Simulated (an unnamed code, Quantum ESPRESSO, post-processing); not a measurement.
# Mg(0001), 4 layers against a metal electrode, part 3 of 5

Aim: potential against charge for Mg(0001), 4 layers facing a metal electrode, and the capacitance that follows.

Quantum ESPRESSO 7.5; plane-wave DFT, PBE, GBRV ultrasoft pseudopotentials; geometry by the unnamed code with PAW datasets.

So far. Step 3 (SCF with pw.x: charge -0.0268 e): Gauss's law asks for a slope of 180.95 q/A = -0.543 eV/Å in the gap; the run gives -0.541. Step 4 (Self-consistent run: charge -0.0134 e): The electrode's potential over the Fermi level goes from 1.649 to 2.696 eV, the far face's from 3.794 to 3.789 eV.

**5. Ground state**

The input, q2.in:

```
&control
  prefix = 'q2'
  outdir = './out'
  pseudo_dir = './pseudo'
  calculation = 'scf'
  tprnfor = .true.
/
&system
  ibrav = 0
  nat = 4
  ntyp = 1
  ecutwfc = 40
  ecutrho = 200
  occupations = 'smearing'
  smearing = 'mv'
  degauss = 0.02
  assume_isolated = 'esm'
  esm_bc = 'bc3'
  tot_charge = 0.0
/
&electrons
  conv_thr = 1e-08
  mixing_beta = 0.4
  electron_maxstep = 120
  mixing_mode = 'local-TF'
  startingpot = 'file'
/
ATOMIC_SPECIES
  Mg  24.3050  mg_pbe_v1.4.uspp.F.UPF
CELL_PARAMETERS angstrom
  3.20999999997226 0.00000000000000 0.00000000000000
  1.60499999998613 2.77994154612402 0.00000000000000
  0.00000000000000 0.00000000000000 22.81956000000000
ATOMIC_POSITIONS crystal
  Mg  0.666666666667 0.666666666667 -0.106588784706
  Mg  0.000000000000 0.000000000000 0.007634276594
  Mg  0.666666666667 0.666666666667 0.122238692626
  Mg  0.000000000000 0.000000000000 0.238054947945
K_POINTS automatic
  12 12 1 0 0 0
```

On the command line:

```sh
> cp -r out/q1.save out/q2.save
> OMP_NUM_THREADS=1 mpirun -n 8 pw.x -nk 8 -in q2.in > q2.out
```

Output:

```text
[banner, memory and clock lines left out]
Program PWSCF v.7.5 starts
[...]
Message from routine setup:
[...]
number of electrons       =        40.00
     number of Kohn-Sham states=           24
     kinetic-energy cutoff     =      40.0000  Ry
     charge density cutoff     =     200.0000  Ry
[...]
number of k points=    19  Marzari-Vanderbilt smearing, width (Ry)=  0.0200
[...]
Dense  grid:    65781 G-vectors     FFT dimensions: (  27,  27, 200)
[...]
The initial density is read from file :
[...]
negative rho (up, down):  2.831E-05 0.000E+00
     Starting wfcs are   20 randomized atomic wfcs +    4 random wfcs
[...]
negative rho (up, down):  4.046E-05 0.000E+00
[...]
estimated scf accuracy    <       0.36926827 Ry
[...]
negative rho (up, down):  1.251E-04 0.000E+00
[...]
estimated scf accuracy    <       0.12212420 Ry
[...]
negative rho (up, down):  3.849E-07 0.000E+00
[...]
estimated scf accuracy    <       0.00527313 Ry
[...]
negative rho (up, down):  1.893E-08 0.000E+00
[...]
estimated scf accuracy    <       0.00039283 Ry
[...]
estimated scf accuracy    <       0.00028326 Ry
[...]
estimated scf accuracy    <       0.00023992 Ry
[...]
estimated scf accuracy    <       0.00026107 Ry
[...]
negative rho (up, down):  8.882E-08 0.000E+00
[...]
estimated scf accuracy    <       0.00002102 Ry
[...]
negative rho (up, down):  1.212E-07 0.000E+00
[...]
estimated scf accuracy    <       0.00007183 Ry
[...]
negative rho (up, down):  1.125E-07 0.000E+00
[...]
estimated scf accuracy    <       0.00007750 Ry
[...]
negative rho (up, down):  1.369E-06 0.000E+00
[...]
estimated scf accuracy    <       0.00005307 Ry
[...]
negative rho (up, down):  8.015E-07 0.000E+00
[...]
estimated scf accuracy    <       0.00004996 Ry
[...]
negative rho (up, down):  2.679E-05 0.000E+00
[...]
estimated scf accuracy    <       0.00000621 Ry
[...]
negative rho (up, down):  1.830E-05 0.000E+00
[...]
estimated scf accuracy    <       0.00000363 Ry
[...]
negative rho (up, down):  1.698E-05 0.000E+00
[...]
estimated scf accuracy    <       0.00000196 Ry
[...]
negative rho (up, down):  1.830E-05 0.000E+00
[...]
estimated scf accuracy    <       0.00000048 Ry
[...]
negative rho (up, down):  2.788E-05 0.000E+00
[...]
estimated scf accuracy    <       0.00000069 Ry
[...]
negative rho (up, down):  3.459E-05 0.000E+00
[...]
estimated scf accuracy    <       0.00000020 Ry
[...]
negative rho (up, down):  3.247E-05 0.000E+00
[...]
estimated scf accuracy    <       0.00000013 Ry
[...]
negative rho (up, down):  3.151E-05 0.000E+00
[...]
estimated scf accuracy    <       0.00000001 Ry
[...]
negative rho (up, down):  3.199E-05 0.000E+00
[...]
the Fermi energy is    -3.7778 ev
!    total energy              =    -501.24903694 Ry
     estimated scf accuracy    <          3.9E-09 Ry
     smearing contrib. (-TS)   =      -0.00102048 Ry
     internal energy E=F+TS    =    -501.24801647 Ry
[...]
one-electron contribution =  -20011.75500251 Ry
     hartree contribution      =    9983.21074072 Ry
     xc contribution           =     -67.39422104 Ry
     ewald contribution        =    9594.69046637 Ry
     convergence has been achieved in  21 iterations
[...]
Total force =     0.002439     Total SCF correction =     0.000298
[...]
```

This step gave:

| Quantity | Value |
| --- | --- |
| Fermi energy | -3.778 eV |
| vacuum line at the lower end of the cell, over the Fermi level | 3.784 eV |
| slope of the potential above | 4.59e-4 eV/Å |
| vacuum line at the upper end of the cell, over the Fermi level | 3.778 eV |

The run needed 21 iterations to bring the estimated error under 1e-08 Ry.

The electrode's potential over the Fermi level goes from 2.696 to 3.778 eV, the far face's from 3.789 to 3.784 eV.

**6. Self-consistent run: charge 0.0134 e**

q3.in, as its differences from the input of step 5:

```diff
@@ -1,3 +1,3 @@
 &control
-  prefix = 'q2'
+  prefix = 'q3'
   outdir = './out'
@@ -18,3 +18,3 @@
   esm_bc = 'bc3'
-  tot_charge = 0.0
+  tot_charge = 0.0134
 /
```

On the command line:

```sh
> cp -r out/q2.save out/q3.save
> OMP_NUM_THREADS=1 mpirun -n 8 pw.x -nk 8 -in q3.in > q3.out
```

Output:

```text
[banner, memory and clock lines left out]
Program PWSCF v.7.5 starts
[...]
Message from routine setup:
[...]
number of electrons       =        39.99
     number of Kohn-Sham states=           24
     kinetic-energy cutoff     =      40.0000  Ry
     charge density cutoff     =     200.0000  Ry
[...]
number of k points=    19  Marzari-Vanderbilt smearing, width (Ry)=  0.0200
[...]
Dense  grid:    65781 G-vectors     FFT dimensions: (  27,  27, 200)
[...]
The initial density is read from file :
[...]
negative rho (up, down):  3.198E-05 0.000E+00
     Starting wfcs are   20 randomized atomic wfcs +    4 random wfcs
[...]
negative rho (up, down):  4.548E-05 0.000E+00
[...]
estimated scf accuracy    <       0.36553945 Ry
[...]
negative rho (up, down):  1.238E-04 0.000E+00
[...]
estimated scf accuracy    <       0.12104508 Ry
[...]
negative rho (up, down):  9.413E-08 0.000E+00
[...]
estimated scf accuracy    <       0.00533083 Ry
[...]
estimated scf accuracy    <       0.00053100 Ry
[...]
estimated scf accuracy    <       0.00022433 Ry
[...]
estimated scf accuracy    <       0.00021337 Ry
[...]
estimated scf accuracy    <       0.00022453 Ry
[...]
negative rho (up, down):  6.374E-07 0.000E+00
[...]
estimated scf accuracy    <       0.00002490 Ry
[...]
negative rho (up, down):  8.508E-07 0.000E+00
[...]
estimated scf accuracy    <       0.00006978 Ry
[...]
estimated scf accuracy    <       0.00007174 Ry
[...]
negative rho (up, down):  3.451E-06 0.000E+00
[...]
estimated scf accuracy    <       0.00003767 Ry
[...]
negative rho (up, down):  4.020E-07 0.000E+00
[...]
estimated scf accuracy    <       0.00001560 Ry
[...]
negative rho (up, down):  4.350E-05 0.000E+00
[...]
estimated scf accuracy    <       0.00001815 Ry
[...]
negative rho (up, down):  1.310E-05 0.000E+00
[...]
estimated scf accuracy    <       0.00000468 Ry
[...]
negative rho (up, down):  1.389E-05 0.000E+00
[...]
estimated scf accuracy    <       0.00000038 Ry
[...]
negative rho (up, down):  1.274E-05 0.000E+00
[...]
estimated scf accuracy    <       0.00000043 Ry
[...]
negative rho (up, down):  3.056E-05 0.000E+00
[...]
estimated scf accuracy    <       0.00000035 Ry
[...]
negative rho (up, down):  2.770E-05 0.000E+00
[...]
estimated scf accuracy    <       0.00000060 Ry
[...]
negative rho (up, down):  3.173E-05 0.000E+00
[...]
estimated scf accuracy    <       0.00000017 Ry
[...]
negative rho (up, down):  3.356E-05 0.000E+00
[...]
estimated scf accuracy    <       0.00000005 Ry
[...]
negative rho (up, down):  3.408E-05 0.000E+00
[...]
estimated scf accuracy    <       0.00000002 Ry
[...]
negative rho (up, down):  3.337E-05 0.000E+00
[...]
estimated scf accuracy    <       0.00000002 Ry
[...]
negative rho (up, down):  3.370E-05 0.000E+00
[...]
estimated scf accuracy    <       0.00000002 Ry
[...]
negative rho (up, down):  3.342E-05 0.000E+00
[...]
estimated scf accuracy    <       0.00000002 Ry
[...]
negative rho (up, down):  3.522E-05 0.000E+00
[...]
the Fermi energy is    -4.8877 ev
!    total energy              =    -501.24467629 Ry
     estimated scf accuracy    <          9.0E-09 Ry
     smearing contrib. (-TS)   =      -0.00105412 Ry
     internal energy E=F+TS    =    -501.24362217 Ry
[...]
one-electron contribution =  -20008.49687489 Ry
     hartree contribution      =    9979.95255245 Ry
     xc contribution           =     -67.38976610 Ry
     ewald contribution        =    9594.69046637 Ry
     convergence has been achieved in  25 iterations
[...]
Total force =     0.002476     Total SCF correction =     0.000423
[...]
```

Read from the output:

- Fermi energy: -4.888 eV
- vacuum line at the lower end of the cell, over the Fermi level: 3.788 eV
- slope of the potential above: 0.2716 eV/Å
- vacuum line at the upper end of the cell, over the Fermi level: 4.887 eV

The electrode's potential over the Fermi level goes from 3.778 to 4.887 eV, the far face's from 3.784 to 3.788 eV.

**7. SCF with pw.x: charge 0.0268 e**

q4.in, as its differences from the input of step 6:

```diff
@@ -1,3 +1,3 @@
 &control
-  prefix = 'q3'
+  prefix = 'q4'
   outdir = './out'
@@ -18,3 +18,3 @@
   esm_bc = 'bc3'
-  tot_charge = 0.0134
+  tot_charge = 0.0268
 /
```

On the command line:

```sh
> cp -r out/q3.save out/q4.save
> OMP_NUM_THREADS=1 mpirun -n 8 pw.x -nk 8 -in q4.in > q4.out
```

Output:

```text
[banner, memory and clock lines left out]
Program PWSCF v.7.5 starts
[...]
Message from routine setup:
[...]
number of electrons       =        39.97
     number of Kohn-Sham states=           24
     kinetic-energy cutoff     =      40.0000  Ry
     charge density cutoff     =     200.0000  Ry
[...]
number of k points=    19  Marzari-Vanderbilt smearing, width (Ry)=  0.0200
[...]
Dense  grid:    65781 G-vectors     FFT dimensions: (  27,  27, 200)
[...]
The initial density is read from file :
[...]
negative rho (up, down):  3.521E-05 0.000E+00
     Starting wfcs are   20 randomized atomic wfcs +    4 random wfcs
[...]
negative rho (up, down):  3.593E-05 0.000E+00
[...]
estimated scf accuracy    <       0.35630765 Ry
[...]
negative rho (up, down):  1.070E-04 0.000E+00
[...]
estimated scf accuracy    <       0.11786229 Ry
[...]
negative rho (up, down):  2.498E-07 0.000E+00
[...]
estimated scf accuracy    <       0.00497059 Ry
[...]
negative rho (up, down):  1.986E-08 0.000E+00
[...]
estimated scf accuracy    <       0.00042000 Ry
[...]
estimated scf accuracy    <       0.00021110 Ry
[...]
estimated scf accuracy    <       0.00016288 Ry
[...]
negative rho (up, down):  8.916E-08 0.000E+00
[...]
estimated scf accuracy    <       0.00014794 Ry
[...]
negative rho (up, down):  2.057E-06 0.000E+00
[...]
estimated scf accuracy    <       0.00033942 Ry
[...]
negative rho (up, down):  1.603E-08 0.000E+00
[...]
estimated scf accuracy    <       0.00005681 Ry
[...]
negative rho (up, down):  3.686E-06 0.000E+00
[...]
estimated scf accuracy    <       0.00002525 Ry
[...]
negative rho (up, down):  1.217E-06 0.000E+00
[...]
estimated scf accuracy    <       0.00002117 Ry
[...]
negative rho (up, down):  1.373E-05 0.000E+00
[...]
estimated scf accuracy    <       0.00000445 Ry
[...]
negative rho (up, down):  1.775E-05 0.000E+00
[...]
estimated scf accuracy    <       0.00000124 Ry
[...]
negative rho (up, down):  2.977E-05 0.000E+00
[...]
estimated scf accuracy    <       0.00000092 Ry
[...]
negative rho (up, down):  3.970E-05 0.000E+00
[...]
estimated scf accuracy    <       0.00000004 Ry
[...]
negative rho (up, down):  3.836E-05 0.000E+00
[...]
estimated scf accuracy    <       0.00000008 Ry
[...]
negative rho (up, down):  3.739E-05 0.000E+00
[...]
estimated scf accuracy    <       0.00000007 Ry
[...]
negative rho (up, down):  3.759E-05 0.000E+00
[...]
estimated scf accuracy    <       0.00000001 Ry
[...]
negative rho (up, down):  3.802E-05 0.000E+00
[...]
the Fermi energy is    -6.0210 ev
!    total energy              =    -501.23925577 Ry
     estimated scf accuracy    <          2.5E-09 Ry
     smearing contrib. (-TS)   =      -0.00107909 Ry
     internal energy E=F+TS    =    -501.23817668 Ry
[...]
one-electron contribution =  -20005.14925586 Ry
     hartree contribution      =    9976.60573995 Ry
     xc contribution           =     -67.38512714 Ry
     ewald contribution        =    9594.69046637 Ry
     convergence has been achieved in  19 iterations
[...]
Total force =     0.002584     Total SCF correction =     0.000252
[...]
```

Numbers from this step:

```
Fermi energy                                                   : -6.021 eV
vacuum line at the lower end of the cell, over the Fermi level : 3.779 eV
slope of the potential above                                   : 0.5429 eV/Å
vacuum line at the upper end of the cell, over the Fermi level : 6.020 eV
```

The electrode's potential over the Fermi level goes from 4.887 to 6.020 eV, the far face's from 3.788 to 3.779 eV.

**8. SCF with pw.x: charge 0.0535 e**

q5.in, as its differences from the input of step 7:

```diff
@@ -1,3 +1,3 @@
 &control
-  prefix = 'q4'
+  prefix = 'q5'
   outdir = './out'
@@ -18,3 +18,3 @@
   esm_bc = 'bc3'
-  tot_charge = 0.0268
+  tot_charge = 0.0535
 /
```

On the command line:

```sh
> cp -r out/q4.save out/q5.save
> OMP_NUM_THREADS=1 mpirun -n 8 pw.x -nk 8 -in q5.in > q5.out
```

Output:

```text
[banner, memory and clock lines left out]
Program PWSCF v.7.5 starts
[...]
Message from routine setup:
[...]
number of electrons       =        39.95
     number of Kohn-Sham states=           24
     kinetic-energy cutoff     =      40.0000  Ry
     charge density cutoff     =     200.0000  Ry
[...]
number of k points=    19  Marzari-Vanderbilt smearing, width (Ry)=  0.0200
[...]
Dense  grid:    65781 G-vectors     FFT dimensions: (  27,  27, 200)
[...]
The initial density is read from file :
[...]
negative rho (up, down):  3.800E-05 0.000E+00
     Starting wfcs are   20 randomized atomic wfcs +    4 random wfcs
[...]
negative rho (up, down):  2.618E-04 0.000E+00
[...]
estimated scf accuracy    <       1.29933196 Ry
[...]
negative rho (up, down):  8.930E-04 0.000E+00
[...]
estimated scf accuracy    <       0.46141053 Ry
[...]
negative rho (up, down):  2.730E-05 0.000E+00
[...]
estimated scf accuracy    <       0.01820961 Ry
[...]
negative rho (up, down):  2.497E-07 0.000E+00
[...]
estimated scf accuracy    <       0.00619045 Ry
[...]
estimated scf accuracy    <       0.00164738 Ry
[...]
estimated scf accuracy    <       0.00139807 Ry
[...]
negative rho (up, down):  2.231E-05 0.000E+00
[...]
estimated scf accuracy    <       0.00029487 Ry
[...]
estimated scf accuracy    <       0.00100671 Ry
[...]
negative rho (up, down):  2.941E-06 0.000E+00
[...]
estimated scf accuracy    <       0.00048415 Ry
[...]
estimated scf accuracy    <       0.00008338 Ry
[...]
estimated scf accuracy    <       0.00004130 Ry
[...]
negative rho (up, down):  6.647E-07 0.000E+00
[...]
estimated scf accuracy    <       0.00004343 Ry
[...]
negative rho (up, down):  4.027E-05 0.000E+00
[...]
estimated scf accuracy    <       0.00000773 Ry
[...]
negative rho (up, down):  1.265E-05 0.000E+00
[...]
estimated scf accuracy    <       0.00000166 Ry
[...]
negative rho (up, down):  1.582E-05 0.000E+00
[...]
estimated scf accuracy    <       0.00000024 Ry
[...]
negative rho (up, down):  3.916E-05 0.000E+00
[...]
estimated scf accuracy    <       0.00000012 Ry
[...]
negative rho (up, down):  4.389E-05 0.000E+00
[...]
estimated scf accuracy    <       0.00000003 Ry
[...]
negative rho (up, down):  4.251E-05 0.000E+00
[...]
the Fermi energy is    -8.3341 ev
!    total energy              =    -501.22514007 Ry
     estimated scf accuracy    <          3.9E-09 Ry
     smearing contrib. (-TS)   =      -0.00110375 Ry
     internal energy E=F+TS    =    -501.22403632 Ry
[...]
one-electron contribution =  -19998.34468465 Ry
     hartree contribution      =    9969.80570110 Ry
     xc contribution           =     -67.37551914 Ry
     ewald contribution        =    9594.69046637 Ry
     convergence has been achieved in  18 iterations
[...]
Total force =     0.002843     Total SCF correction =     0.000255
[...]
```

Numbers from this step:

```
Fermi energy                                                   : -8.334 eV
vacuum line at the lower end of the cell, over the Fermi level : 3.778 eV
slope of the potential above                                   : 1.083 eV/Å
vacuum line at the upper end of the cell, over the Fermi level : 8.332 eV
```

The electrode's potential over the Fermi level goes from 6.020 to 8.332 eV, the far face's from 3.779 to 3.778 eV.

Gauss's law asks for a slope of 180.95 q/A = 1.085 eV/Å in the gap; the run gives 1.083.

Each curve counts from the Fermi level of its own run.

The potential energy (potential at -0.0268 e) oscillates, so the rows of the table below give means over windows of 2.63 Å about each position, cut where the curve ends. Its maxima inside the range that stand out by 2 % of the span (Å: eV): -1.1: 0.984, 1.5: 1.04, 4.1: 1.10, 7.9: 3.31. Its minima: -2.4: -10.9, 0.2: -10.7, 2.7: -10.8, 5.5: -10.9.

The runs together. The potential energy by z; means over each step:

| z (Å) | potential at -0.0268 e (eV) | potential at -0.0134 e (eV) | potential at 0 e (eV) | potential at 0.0134 e (eV) | potential at 0.0268 e (eV) | potential at 0.0535 e (eV) |
| --- | --- | --- | --- | --- | --- | --- |
| -10.10 | 3.79 | 3.79 | 3.78 | 3.79 | 3.78 | 3.78 |
| -7.47 | 3.79 | 3.79 | 3.78 | 3.79 | 3.78 | 3.78 |
| -4.84 | 3.25 | 3.24 | 3.24 | 3.24 | 3.23 | 3.23 |
| -2.21 | -3.75 | -3.76 | -3.76 | -3.76 | -3.76 | -3.76 |
| 0.42 | -3.67 | -3.68 | -3.68 | -3.67 | -3.68 | -3.68 |
| 3.05 | -3.66 | -3.66 | -3.67 | -3.67 | -3.67 | -3.67 |
| 5.68 | -3.56 | -3.56 | -3.56 | -3.57 | -3.57 | -3.56 |
| 8.31 | 3.05 | 3.31 | 3.58 | 3.88 | 4.19 | 4.87 |
| 10.94 | 2.16 | 2.95 | 3.78 | 4.63 | 5.51 | 7.31 |

**9. Potential against charge, and the capacitance**

Numbers from this step:

| Item | Value |
| --- | --- |
| mean capacitance (straight-line fit) | 2.154 μF/cm² |
| effective gap ε₀/C | 4.110 Å |

The electrode's potential less the Fermi level by charge of the slab:

| charge of the slab (1e13 e/cm²) | electrode's potential less the Fermi level (eV) |
| --- | --- |
| -3.00 | 1.65 |
| -1.50 | 2.70 |
| 0.00 | 3.78 |
| 1.50 | 4.89 |
| 3.00 | 6.02 |
| 6.00 | 8.33 |

The differential capacitance by charge of the slab:

| charge of the slab (1e13 e/cm²) | differential capacitance (μF/cm²) |
| --- | --- |
| -2.25 | 2.30 |
| -0.75 | 2.22 |
| 0.75 | 2.17 |
| 2.25 | 2.12 |
| 4.50 | 2.07 |

(Part 3 of 5 ends here.)

[Logs are printed without paths, hosts, clocks, repeated set-up lines and the standing remarks that a program may print on its own settings, such as how far it seeks lower states.]

[Hosts, paths, dates, database ids (printed as entryN), source tags and the programs' standing remarks are cut or masked in the printed files.]

[Maps of the electrostatic potential energy from the unnamed code leave out the sawtooth potential of an applied field or a dipole correction, so their vacuum need not be flat; planar profiles and work functions include it.]
